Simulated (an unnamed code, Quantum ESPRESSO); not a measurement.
# KMgH3 (Pm-3m): modes at Γ and the response to a field, part 3 of 4

Aim: the zone-centre modes of KMgH3 (Pm-3m).

Quantum ESPRESSO 7.5; DFT LDA, scalar-relativistic, plane waves, JTH PAW pseudopotentials.

So far, mean static dielectric tensor (ions relaxed, fixed cell): step 6 (zone-centre analysis) 8.88. The relaxed cell has a = 3.918 Å (conventional setting).

**7. Sum rules set otherwise (asr crystal)**

The rule can be imposed in more than one way; the choices should agree where the raw error is small.

File dynmat.in:

```
&input
   fildyn = 'g.dyn'
   asr = 'crystal'
   fileig = 'dynmat.eig'
   lperm = .true.
/
```

Run with:

```bash
dynmat.x -in dynmat.in > dynmat.out
```

The program printed:

```text
[banner, memory and clock lines left out]
Program DYNMAT v.7.5

     Reading Dynamical Matrix from file g.dyn
     ...Force constants read
     ...epsilon and Z* read
     Acoustic Sum Rule: || Z*(ASR) - Z*(orig)|| =    4.929188E-03
     Acoustic Sum Rule: ||dyn(ASR) - dyn(orig)||=    2.705938E-04
     A direction for q was not specified:TO-LO splitting will be absent

     Polarizability (A^3 units)
     multiply by 0.518149 for Clausius-Mossotti correction
        13.351698    0.000000    0.000000
         0.000000   13.351698    0.000000
         0.000000    0.000000   13.351698

     IR activities are in (D/A)^2/amu units

# mode   [cm-1]    [THz]      IR
    1     -0.00   -0.0000    0.0000
    2      0.00    0.0000    0.0000
    3      0.00    0.0000    0.0000
    4    196.47    5.8901    0.1350
    5    196.47    5.8901    0.1350
    6    196.47    5.8901    0.1350
    7    597.45   17.9110   45.9362
    8    597.45   17.9110   45.9362
    9    597.45   17.9110   45.9362
   10    639.73   19.1786    0.0000
   11    639.73   19.1786    0.0000
   12    639.73   19.1786    0.0000
   13   1270.67   38.0937   18.5833
   14   1270.67   38.0937   18.5833
   15   1270.67   38.0937   18.5833

Electronic dielectric permittivity tensor (relative, adimensional)
         3.789842    0.000000    0.000000
         0.000000    3.789842    0.000000
         0.000000    0.000000    3.789842

 ... with zone-center polar mode contributions
         8.886044    0.000000    0.000000
         0.000000    8.886044   -0.000000
         0.000000   -0.000000    8.886044

[end of the log left out, with the tail of the file of modes that dynmat.x writes under the same name]
```

Numbers from this step:

```yaml
lowest_optical_zone_centre_mode: 196.5 cm⁻¹
mean_static_dielectric_constant: 8.886
```

Zone-centre frequencies as printed; negative means imaginary. Modes:

```
mode  frequency (cm⁻¹)
   1                 0
   2                 0
   3                 0
   4             196.5
   5             196.5
   6             196.5
   7             597.5
   8             597.5
   9             597.5
  10             639.7
  11             639.7
  12             639.7
  13              1271
  14              1271
  15              1271
```

Against the first rule no mode moves by more than 0.4 cm⁻¹.

**8. Sum rules set otherwise: a sum rule for molecules or wires on a crystal**

This rule also removes rotations, which suits molecules and not a crystal; it is tried to see the harm.

File dynmat.in:

```
&input
   fildyn = 'g.dyn'
   asr = 'zero-dim'
   fileig = 'dynmat.eig'
   lperm = .true.
/
```

Run with:

```bash
dynmat.x -in dynmat.in > dynmat.out
```

The program printed:

```text
[banner, memory and clock lines left out]
Program DYNMAT v.7.5

     Reading Dynamical Matrix from file g.dyn
     ...Force constants read
     ...epsilon and Z* read
     Acoustic Sum Rule: || Z*(ASR) - Z*(orig)|| =    2.277033E-01
     Acoustic Sum Rule: ||dyn(ASR) - dyn(orig)||=    1.079208E-01
     A direction for q was not specified:TO-LO splitting will be absent

     Polarizability (A^3 units)
     multiply by 0.518149 for Clausius-Mossotti correction
        13.351698    0.000000    0.000000
         0.000000   13.351698    0.000000
         0.000000    0.000000   13.351698

     IR activities are in (D/A)^2/amu units

# mode   [cm-1]    [THz]      IR
    1     -0.00   -0.0000    0.0000
    2     -0.00   -0.0000    0.0000
    3     -0.00   -0.0000    0.0000
    4     -0.00   -0.0000    0.0000
    5     -0.00   -0.0000    0.0000
    6      0.00    0.0000    0.0000
    7    196.47    5.8901    0.1350
    8    579.32   17.3676   39.3130
    9    579.32   17.3676   39.3130
   10    597.45   17.9110   45.9362
   11    656.73   19.6883    5.3446
   12    656.73   19.6883    5.3446
   13   1194.52   35.8109   17.9204
   14   1194.52   35.8109   17.9204
   15   1270.67   38.0937   18.5833

Electronic dielectric permittivity tensor (relative, adimensional)
         3.789842    0.000000    0.000000
         0.000000    3.789842    0.000000
         0.000000    0.000000    3.789842

 ... with zone-center polar mode contributions
         8.847940    0.019052    0.019052
         0.019052    8.847940    0.019052
         0.019052    0.019052    8.847940

[end of the log left out, with the tail of the file of modes that dynmat.x writes under the same name]
```

The run ended normally, but on settings that are not sound.

The fault: a sum rule for molecules or wires on a crystal; 3 optical modes are projected out to zero frequency, as if they were rotations.

For a crystal the rule has to be 'simple' or 'crystal'.

Zone-centre frequencies as printed; negative means imaginary. Modes:

```
mode  frequency (cm⁻¹)
   1                 0
   2                 0
   3                 0
   4                 0
   5                 0
   6                 0
   7             196.5
   8             579.3
   9             579.3
  10             597.5
  11             656.7
  12             656.7
  13              1195
  14              1195
  15              1271
```

**9. The LO-TO splitting (1 0 0)**

A longitudinal polar mode sets up a macroscopic field that stiffens it; the term hangs on the direction from which q goes to zero.

File dynmat.in:

```
&input
   fildyn = 'g.dyn'
   asr = 'simple'
   fileig = 'dynmat.eig'
   q(1) = 1.0
   q(2) = 0.0
   q(3) = 0.0
/
```

Run with:

```bash
dynmat.x -in dynmat.in > dynmat.out
```

The program printed:

```text
[banner, memory and clock lines left out]
Program DYNMAT v.7.5

     Reading Dynamical Matrix from file g.dyn
     ...Force constants read
     ...epsilon and Z* read

     Polarizability (A^3 units)
     multiply by 0.518149 for Clausius-Mossotti correction
        13.351698    0.000000    0.000000
         0.000000   13.351698    0.000000
         0.000000    0.000000   13.351698

     IR activities are in (D/A)^2/amu units

# mode   [cm-1]    [THz]      IR
    1     -0.00   -0.0000    0.0000
    2      0.00    0.0000    0.0000
    3      0.00    0.0000    0.0000
    4    196.56    5.8927    0.1365
    5    196.56    5.8927    0.1365
    6    197.87    5.9321    0.0225
    7    597.81   17.9219   45.9260
    8    597.81   17.9219   45.9260
    9    639.75   19.1793    0.0000
   10    639.75   19.1793    0.0000
   11    639.75   19.1793    0.0000
   12    847.27   25.4005   30.3057
   13   1270.63   38.0924   18.5921
   14   1270.63   38.0924   18.5921
   15   1363.27   40.8697   34.3264

[end of the log left out, with the tail of the file of modes that dynmat.x writes under the same name]
```

This step gave:

```yaml
highest_mode_moved_by_the_lo_to_term: 1363 cm⁻¹
```

Zone-centre frequencies as printed; negative means imaginary. Modes:

```
mode  frequency (cm⁻¹)
   1                 0
   2                 0
   3                 0
   4             196.6
   5             196.6
   6             197.9
   7             597.8
   8             597.8
   9             639.8
  10             639.8
  11             639.8
  12             847.3
  13              1271
  14              1271
  15              1363
```

The field moves 3 modes; the highest of them now lies at 1363 cm⁻¹, where the highest that moved away lay at 1271.

(Part 3 of 4 ends here.)

[Host names and launcher messages were left out of these logs when they were recorded.]

[Logs are printed without paths, hosts, clocks, repeated set-up lines and the standing remarks that a program may print on its own settings, such as how far it seeks lower states.]

[Hosts, paths, dates, database ids (printed as entryN), source tags and the programs' standing remarks are cut or masked in the printed files.]
